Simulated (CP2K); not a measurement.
**Core excitations of acetylcyclopropane**

Aim: the absorption lines of gas-phase acetylcyclopropane (C K edge), atom by atom, and how they depend on functional, basis and the core-level correction.

Calculated with CP2K 2026.2; linear-response TDDFT with core-valence separation, all-electron GAPW.

This is a report of a sequence of runs, with most program output left out.

## Step 1: The structure

Bond lengths: C1–C2 1.502 Å, C2–O3 1.226 Å, C2–C4 1.492 Å, C4–C5 1.510 Å, C4–C6 1.510 Å, C5–C6 1.502 Å, C1–H7 1.093 Å, C1–H8 1.094 Å, C1–H9 1.093 Å, C4–H10 1.087 Å, C5–H11 1.085 Å, C5–H12 1.084 Å, C6–H13 1.085 Å, C6–H14 1.084 Å. Angles: C1–C2–O3 123.0°, C1–C2–C4 115.5°, O3–C2–C4 121.5°, C2–C1–H7 109.7°, C2–C1–H8 109.6°, C2–C1–H9 109.7°, H7–C1–H8 108.8°, H7–C1–H9 110.1°, H8–C1–H9 108.8°, C2–C4–C5 120.1°, C2–C4–C6 120.1°, C2–C4–H10 114.4°, C5–C4–C6 59.6°, C5–C4–H10 115.9°.

## Step 2: Geometry

The start structure is a rough guess, built from the bonding pattern.

Input file run.inp:

```
&GLOBAL
  PROJECT mol
  RUN_TYPE GEO_OPT
  PRINT_LEVEL LOW
  PREFERRED_DIAG_LIBRARY SCALAPACK
&END GLOBAL
&MOTION
  &GEO_OPT
    OPTIMIZER BFGS
    MAX_ITER 60
    MAX_FORCE 6.0E-4
    MAX_DR 6.0E-3
    RMS_DR 3.0E-3
  &END GEO_OPT
&END MOTION
&FORCE_EVAL
  &DFT
    BASIS_SET_FILE_NAME BASIS_MOLOPT_UZH
    POTENTIAL_FILE_NAME POTENTIAL_UZH
    CHARGE 0
    &MGRID
      CUTOFF 320
      REL_CUTOFF 40
    &END MGRID
    &SCF
      EPS_SCF 1.0E-6
      MAX_SCF 60
    &END SCF
    &XC
      &XC_FUNCTIONAL PBE
      &END XC_FUNCTIONAL
    &END XC
  &END DFT
  &SUBSYS
    &CELL
      ABC 13 13 13
      PERIODIC XYZ
    &END CELL
    &TOPOLOGY
      &CENTER_COORDINATES
      &END CENTER_COORDINATES
    &END TOPOLOGY
    &COORD
      C     2.166800    0.045200   -0.193300
      C     0.841700   -0.389000    0.363800
      O     0.733500   -1.215300    1.262900
      C    -0.355800    0.254300   -0.250800
      C    -1.565600    0.569000    0.596400
      C    -1.633600   -0.531700   -0.423300
      H     2.214800   -0.193400   -1.258800
      H     2.972900   -0.483200    0.323200
      H     2.296000    1.119900   -0.042000
      H    -0.128100    0.968800   -1.037100
      H    -1.551700    0.284400    1.643500
      H    -2.105800    1.486000    0.393200
      H    -1.665200   -1.553400   -0.059200
      H    -2.219900   -0.361500   -1.318500
    &END COORD
    &KIND C
      BASIS_SET TZV2P-MOLOPT-PBE-GTH-q4
      POTENTIAL GTH-PBE-q4
    &END KIND
    &KIND O
      BASIS_SET TZV2P-MOLOPT-PBE-GTH-q6
      POTENTIAL GTH-PBE-q6
    &END KIND
    &KIND H
      BASIS_SET TZV2P-MOLOPT-PBE-GTH-q1
      POTENTIAL GTH-PBE-q1
    &END KIND
  &END SUBSYS
&END FORCE_EVAL
```

The run is started by

```console
OMP_NUM_THREADS=2 cp2k.psmp -i run.inp -o run.out
```

The job ended after 6.1 min (2 threads of Arm Neoverse V1, shared host; peak memory 1.2 GiB; 10 min of CPU time).

The optimisation converged. Bond lengths (Å): C1–C2 1.515, C2–O3 1.231, C2–C4 1.492, C4–C5 1.529, C4–C6 1.528, C5–C6 1.491, C–H 1.088 to 1.101.

## Step 3: C K edge, PBEh(45%), aug-cc-pVDZ

One atom of each bonding pattern is excited: C1 (bonded to C and 3 H), C2 (bonded to 2 C and O), C4 (bonded to 3 C and H) and C5 (bonded to 2 C and 2 H), counted 2 times.

Input file run.inp:

```
&GLOBAL
  PROJECT mol
  RUN_TYPE ENERGY
  PRINT_LEVEL LOW
  PREFERRED_DIAG_LIBRARY SCALAPACK
&END GLOBAL
&FORCE_EVAL
  &DFT
    BASIS_SET_FILE_NAME EMSL_BASIS_SETS
    POTENTIAL_FILE_NAME POTENTIAL
    AUTO_BASIS RI_XAS MEDIUM
    CHARGE 0
    &MGRID
      CUTOFF 300
      REL_CUTOFF 50
      NGRIDS 5
    &END MGRID
    &QS
      METHOD GAPW
    &END QS
    &POISSON
      PERIODIC NONE
      PSOLVER WAVELET
    &END POISSON
    &SCF
      SCF_GUESS ATOMIC
      EPS_SCF 1.0E-07
      MAX_SCF 60
    &END SCF
    &XC
      &XC_FUNCTIONAL
        &HYB_GGA_XC_PBEH
          _BETA 0.45
        &END HYB_GGA_XC_PBEH
      &END XC_FUNCTIONAL
      &HF
        FRACTION 0.45
        &MEMORY
          MAX_MEMORY 4800
        &END MEMORY
      &END HF
    &END XC
    &XAS_TDP
      &DONOR_STATES
        DEFINE_EXCITED BY_INDEX
        ATOM_LIST 1 2 4 5
        STATE_TYPES 1s 1s 1s 1s
        N_SEARCH 6
        LOCALIZE
      &END DONOR_STATES
      TAMM_DANCOFF T
      N_EXCITED 30
      GRID C 150 200
      &KERNEL
        RI_REGION 3
        &XC_FUNCTIONAL
          &HYB_GGA_XC_PBEH
            _BETA 0.45
          &END HYB_GGA_XC_PBEH
        &END XC_FUNCTIONAL
        &EXACT_EXCHANGE
          FRACTION 0.45
        &END EXACT_EXCHANGE
      &END KERNEL
    &END XAS_TDP
    &LOCALIZE
    &END LOCALIZE
  &END DFT
  &SUBSYS
    &CELL
      ABC 14 14 14
      PERIODIC NONE
    &END CELL
    &TOPOLOGY
      &CENTER_COORDINATES
      &END CENTER_COORDINATES
    &END TOPOLOGY
    &COORD
      C     2.170660    0.057291   -0.198691
      C     0.816966   -0.364734    0.334170
      O     0.707735   -1.193918    1.237619
      C    -0.376647    0.277236   -0.288601
      C    -1.579499    0.541708    0.616950
      C    -1.653003   -0.556202   -0.389214
      H     2.234726   -0.148542   -1.277797
      H     2.967223   -0.476996    0.329024
      H     2.304683    1.142575   -0.074977
      H    -0.187158    0.996444   -1.084428
      H    -1.442932    0.255867    1.658790
      H    -2.134666    1.460948    0.438792
      H    -1.567098   -1.577238   -0.020790
      H    -2.260988   -0.414437   -1.280846
    &END COORD
    &KIND C
      BASIS_SET aug-cc-pVDZ
      POTENTIAL ALL
    &END KIND
    &KIND O
      BASIS_SET aug-cc-pVDZ
      POTENTIAL ALL
    &END KIND
    &KIND H
      BASIS_SET aug-cc-pVDZ
      POTENTIAL ALL
    &END KIND
  &END SUBSYS
&END FORCE_EVAL
```

The job ended after 2 min (2 threads; peak memory 2.6 GiB; 3.5 min of CPU time).

210 basis functions. The leading line of an atom is its first one with 35 % of the strongest within 2.5 eV of its lowest line over the strength cut. The first lines with a strength over 0.0015, states within 0.01 eV together:

| atom | energy (eV) | states | strength, one atom |
| --- | --- | --- | --- |
| C1 (bonded to C and 3 H) | 283.85 | 1 | 0.0069 |
|  | 284.61 | 1 | 0.0223 |
|  | 284.81 | 1 | 0.0160 |
|  | 285.27 | 1 | 0.0074 |
|  | 285.53 | 1 | 0.0018 |
|  | 285.67 | 1 | 0.0021 |
|  | 285.90 | 1 | 0.0045 |
| C2 (bonded to 2 C and O) | 281.98 | 1 | 0.0712 |
|  | 288.25 | 1 | 0.0046 |
|  | 288.36 | 1 | 0.0023 |
|  | 289.10 | 1 | 0.0050 |
|  | 289.75 | 1 | 0.0019 |
|  | 289.90 | 1 | 0.0042 |
|  | 290.19 | 1 | 0.0040 |
| C4 (bonded to 3 C and H) | 284.27 | 1 | 0.0125 |
|  | 285.30 | 1 | 0.0017 |
|  | 285.45 | 1 | 0.0045 |
|  | 285.88 | 1 | 0.0427 |
|  | 286.41 | 1 | 0.0060 |
|  | 286.73 | 1 | 0.0089 |
|  | 287.38 | 1 | 0.0024 |
| C5 (bonded to 2 C and 2 H), 2 alike | 283.35 | 1 | 0.0245 |
|  | 284.26 | 1 | 0.0091 |
|  | 284.89 | 1 | 0.0084 |
|  | 285.25 | 1 | 0.0057 |
|  | 286.04 | 1 | 0.0033 |
|  | 286.14 | 1 | 0.0132 |
|  | 286.31 | 1 | 0.0075 |

On this uncorrected scale the thresholds (GW2X ionisation energy less its shift, from the run below) lie at C1 286.0, C2 288.5, C4 286.4 and C5 286.3 eV; lines above them are discretised continuum.

Broadened with Gaussians of full width 0.5 eV, alike atoms added (oscillator strength per eV; rows of zeros left out):

| E (eV) | sum | C1 | C2 | C4 |
| --- | --- | --- | --- | --- |
| 281.50 | 0.011 | 0.000 | 0.011 | 0.000 |
| 281.75 | 0.075 | 0.000 | 0.075 | 0.000 |
| 282.00 | 0.132 | 0.000 | 0.132 | 0.000 |
| 282.25 | 0.059 | 0.000 | 0.059 | 0.000 |
| 282.50 | 0.007 | 0.000 | 0.007 | 0.000 |
| 282.75 | 0.002 | 0.000 | 0.000 | 0.000 |
| 283.00 | 0.025 | 0.000 | 0.000 | 0.001 |
| 283.25 | 0.083 | 0.000 | 0.000 | 0.001 |
| 283.50 | 0.076 | 0.003 | 0.000 | 0.000 |
| 283.75 | 0.031 | 0.012 | 0.000 | 0.001 |
| 284.00 | 0.038 | 0.011 | 0.000 | 0.010 |
| 284.25 | 0.071 | 0.013 | 0.000 | 0.023 |
| 284.50 | 0.084 | 0.047 | 0.000 | 0.013 |
| 284.75 | 0.095 | 0.063 | 0.000 | 0.002 |
| 285.00 | 0.077 | 0.035 | 0.000 | 0.002 |
| 285.25 | 0.060 | 0.020 | 0.000 | 0.010 |
| 285.50 | 0.055 | 0.015 | 0.000 | 0.026 |
| 285.75 | 0.100 | 0.014 | 0.000 | 0.069 |
| 286.00 | 0.152 | 0.016 | 0.000 | 0.072 |
| 286.25 | 0.143 | 0.022 | 0.000 | 0.031 |
| 286.50 | 0.111 | 0.032 | 0.000 | 0.025 |
| 286.75 | 0.083 | 0.030 | 0.000 | 0.022 |
| 287.00 | 0.064 | 0.021 | 0.000 | 0.010 |
| 287.25 | 0.066 | 0.029 | 0.001 | 0.007 |
| 287.50 | 0.076 | 0.033 | 0.003 | 0.010 |
| 287.75 | 0.079 | 0.015 | 0.003 | 0.018 |
| 288.00 | 0.087 | 0.010 | 0.006 | 0.023 |
| 288.25 | 0.100 | 0.023 | 0.013 | 0.022 |
| 288.50 | 0.094 | 0.025 | 0.010 | 0.018 |
| 288.75 | 0.091 | 0.020 | 0.007 | 0.023 |
| 289.00 | 0.096 | 0.011 | 0.011 | 0.024 |
| 289.25 | 0.079 | 0.005 | 0.011 | 0.023 |
| 289.50 | 0.070 | 0.004 | 0.007 | 0.031 |

## Step 4: GW2X correction, C K edge

Changed: GW2X switched on. The orbitals of the earlier run with this functional and basis are copied in, so most of the SCF is skipped.

run.inp, as its differences from that of step 3:

```diff
@@ -25,3 +25,3 @@
     &SCF
-      SCF_GUESS ATOMIC
+      SCF_GUESS RESTART
       EPS_SCF 1.0E-07
@@ -64,2 +64,4 @@
       &END KERNEL
+      &GW2X
+      &END GW2X
     &END XAS_TDP
```

Elapsed: 48 s, on 2 threads; peak memory 2.7 GiB; 86 s of CPU time.

The closing ENERGY line (-268.850 Ha) differs from the SCF total energy (-270.289 Ha); it is printed after the GW2X step and isn't used here.

Against PBEh(45%) in aug-cc-pVDZ, the leading lines move by +6.41 eV (C1, to 291.02), +6.45 eV (C2, to 288.43), +5.62 eV (C4, to 291.50) and +5.88 eV (C5, to 289.23).

| atom | GW2X shift (eV) | core ionisation energy (eV) | leading line (eV) | term value (eV) |
| --- | --- | --- | --- | --- |
| C1 | 6.41 | 292.43 | 291.02 | 1.41 |
| C2 | 6.45 | 294.92 | 288.43 | 6.49 |
| C4 | 5.61 | 292.02 | 291.50 | 0.52 |
| C5 | 5.87 | 292.14 | 289.23 | 2.91 |

## Step 5: Another functional, C K edge

Changed: functional from PBEh(45%) to BHandHLYP.

run.inp, as its differences from that of step 3:

```diff
@@ -31,8 +31,7 @@
       &XC_FUNCTIONAL
-        &HYB_GGA_XC_PBEH
-          _BETA 0.45
-        &END HYB_GGA_XC_PBEH
+        &HYB_GGA_XC_BHANDHLYP
+        &END HYB_GGA_XC_BHANDHLYP
       &END XC_FUNCTIONAL
       &HF
-        FRACTION 0.45
+        FRACTION 0.5
         &MEMORY
@@ -56,8 +55,7 @@
         &XC_FUNCTIONAL
-          &HYB_GGA_XC_PBEH
-            _BETA 0.45
-          &END HYB_GGA_XC_PBEH
+          &HYB_GGA_XC_BHANDHLYP
+          &END HYB_GGA_XC_BHANDHLYP
         &END XC_FUNCTIONAL
         &EXACT_EXCHANGE
-          FRACTION 0.45
+          FRACTION 0.5
         &END EXACT_EXCHANGE
```

Wall time 2 min (2 threads); peak memory 2.5 GiB; 3.6 min of CPU time.

Against PBEh(45%) in aug-cc-pVDZ, the leading lines move by +1.85 eV (C1, to 286.46), +1.97 eV (C2, to 283.95) and +2.08 eV (C4, to 287.96); the strength of C1's goes from 0.0223 to 0.0211. For C5 the rule picks another line of the list in the two runs, so no shift is given.

## Step 6: Another basis, C K edge

Changed: basis from aug-cc-pVDZ to pc-2.

run.inp, as its differences from that of step 3:

```diff
@@ -94,3 +94,3 @@
     &KIND C
-      BASIS_SET aug-cc-pVDZ
+      BASIS_SET pc-2
       POTENTIAL ALL
@@ -98,3 +98,3 @@
     &KIND O
-      BASIS_SET aug-cc-pVDZ
+      BASIS_SET pc-2
       POTENTIAL ALL
@@ -102,3 +102,3 @@
     &KIND H
-      BASIS_SET aug-cc-pVDZ
+      BASIS_SET pc-2
       POTENTIAL ALL
```

Run time: 3 min. Hardware: 2 threads; peak memory 4.4 GiB; 5.4 min of CPU time.

Against PBEh(45%) in aug-cc-pVDZ, the leading lines move by +0.03 eV (C1, to 284.64), -0.30 eV (C2, to 281.68) and -0.25 eV (C5, to 283.10); the strength of C1's goes from 0.0223 to 0.0350. For C4 the rule picks another line of the list in the two runs, so no shift is given. The next line of C1 over the strength cut lies 0.26 eV higher, against 0.20.

| atom | energy (eV) | states | strength, one atom |
| --- | --- | --- | --- |
| C1 (bonded to C and 3 H) | 283.87 | 1 | 0.0108 |
|  | 284.64 | 1 | 0.0350 |
|  | 284.90 | 1 | 0.0315 |
|  | 285.50 | 1 | 0.0036 |
| C2 (bonded to 2 C and O) | 281.68 | 1 | 0.0749 |
|  | 287.80 | 1 | 0.0024 |
|  | 288.89 | 1 | 0.0049 |
|  | 289.00 | 1 | 0.0205 |
| C4 (bonded to 3 C and H) | 284.26 | 1 | 0.0179 |
|  | 285.63 | 1 | 0.0034 |
|  | 285.66 | 1 | 0.0419 |
|  | 285.87 | 1 | 0.0072 |
| C5 (bonded to 2 C and 2 H), 2 alike | 283.10 | 1 | 0.0263 |
|  | 284.31 | 1 | 0.0148 |
|  | 285.04 | 1 | 0.0136 |
|  | 285.47 | 1 | 0.0087 |

## Step 7: Scalar relativity, C K edge

Changed: relativity from none to ZORA.

run.inp, as its differences from that of step 3:

```diff
@@ -29,2 +29,7 @@
     &END SCF
+    &RELATIVISTIC
+      METHOD ZORA
+      ZORA_TYPE MP
+      TRANSFORMATION ATOM
+    &END RELATIVISTIC
     &XC
```

Run time: 2 min. Hardware: 2 threads; peak memory 2.6 GiB.

Against PBEh(45%) in aug-cc-pVDZ, the leading lines move by +0.29 eV (C1, to 284.90), +0.31 eV (C2, to 282.29), +0.28 eV (C4, to 286.16) and +0.29 eV (C5, to 283.64).

## Step 8: Another input, C K edge

In this try the input is made faulty on purpose, to show what that does.

run.inp, as its differences from that of step 3:

```diff
@@ -25,3 +25,3 @@
     &SCF
-      SCF_GUESS ATOMIC
+      SCF_GUESS RESTART
       EPS_SCF 1.0E-07
@@ -48,3 +48,2 @@
         N_SEARCH 6
-        LOCALIZE
       &END DONOR_STATES
@@ -65,4 +64,2 @@
     &END XAS_TDP
-    &LOCALIZE
-    &END LOCALIZE
   &END DFT
```

Run time: 44 s. Hardware: 2 threads; peak memory 2.5 GiB; 81 s of CPU time.

The input has a fault: the core orbitals of equivalent atoms are not localised. Against PBEh(45%) in aug-cc-pVDZ, the leading lines move by 0.00 eV (C1, to 284.61), 0.00 eV (C2, to 281.98) and +0.02 eV (C4, to 285.90). For C5 the rule picks another line of the list in the two runs, so no shift is given.

The donor orbital has only 61 % of its charge on the excited atom.

| atom | energy (eV) | states | strength, one atom |
| --- | --- | --- | --- |
| C1 (bonded to C and 3 H) | 283.85 | 1 | 0.0069 |
|  | 284.61 | 1 | 0.0223 |
|  | 284.81 | 1 | 0.0160 |
|  | 285.27 | 1 | 0.0074 |
| C2 (bonded to 2 C and O) | 281.98 | 1 | 0.0712 |
|  | 288.25 | 1 | 0.0046 |
|  | 288.36 | 1 | 0.0023 |
|  | 289.10 | 1 | 0.0051 |
| C4 (bonded to 3 C and H) | 284.28 | 1 | 0.0127 |
|  | 285.31 | 1 | 0.0018 |
|  | 285.45 | 1 | 0.0047 |
|  | 285.90 | 1 | 0.0412 |
| C5 (bonded to 2 C and 2 H), 2 alike | 285.29 | 1 | 0.0024 |
|  | 286.02 | 1 | 0.0032 |
|  | 286.73 | 1 | 0.0018 |
|  | 287.62 | 1 | 0.0101 |

## Step 9: The C K edge level by level

| level | exact exchange (%) | C1 (eV) | C2 (eV) | C4 (eV) | C5 (eV) |
| --- | --- | --- | --- | --- | --- |
| PBEh(45%) | 45 | 284.61* | 281.98 | 285.88* | 283.35 |
| BHandHLYP | 50 | 286.46* | 283.95 | 287.96* | 285.84* |
| PBEh(45%) + GW2X | 45 | 291.02* | 288.43 | 291.50* | 289.23 |

Leading lines; a star marks one with a weaker line over the strength cut below it.

## Step 10: Summary of results

```json
{
  "C 1s ionisation energy, PBEh(45%) + GW2X": "C1 292.43, C2 294.92, C4 292.02 and C5 292.14 eV",
  "C K edge, leading lines, PBEh(45%) + GW2X": "C1 291.02 eV, C2 288.43 eV, C4 291.50 eV and C5 289.23 eV"
}
```

In words: ZORA raises the C K line by 0.29 eV in this basis. At PBEh(45%) + GW2X the leading lines run from C2 (bonded to 2 C and O) to C4 (bonded to 3 C and H) over 3.07 eV. Lines are vertical, at one geometry, with no vibrational structure. GW2X ionisation energies and lines can be off by 1 to 2 eV either way, and a good line position may hide errors that cancel. These values hold no scalar relativity, about 0.1 eV for C 1s. Rydberg lines, and the discretised continuum above threshold, depend on the basis and the box.

[Logs are printed without paths, hosts, clocks, repeated set-up lines and the standing remarks that a program may print on its own settings, such as how far it seeks lower states.]

[Hosts, paths, dates, database ids (printed as entryN), source tags and the programs' standing remarks are cut or masked in the printed files.]
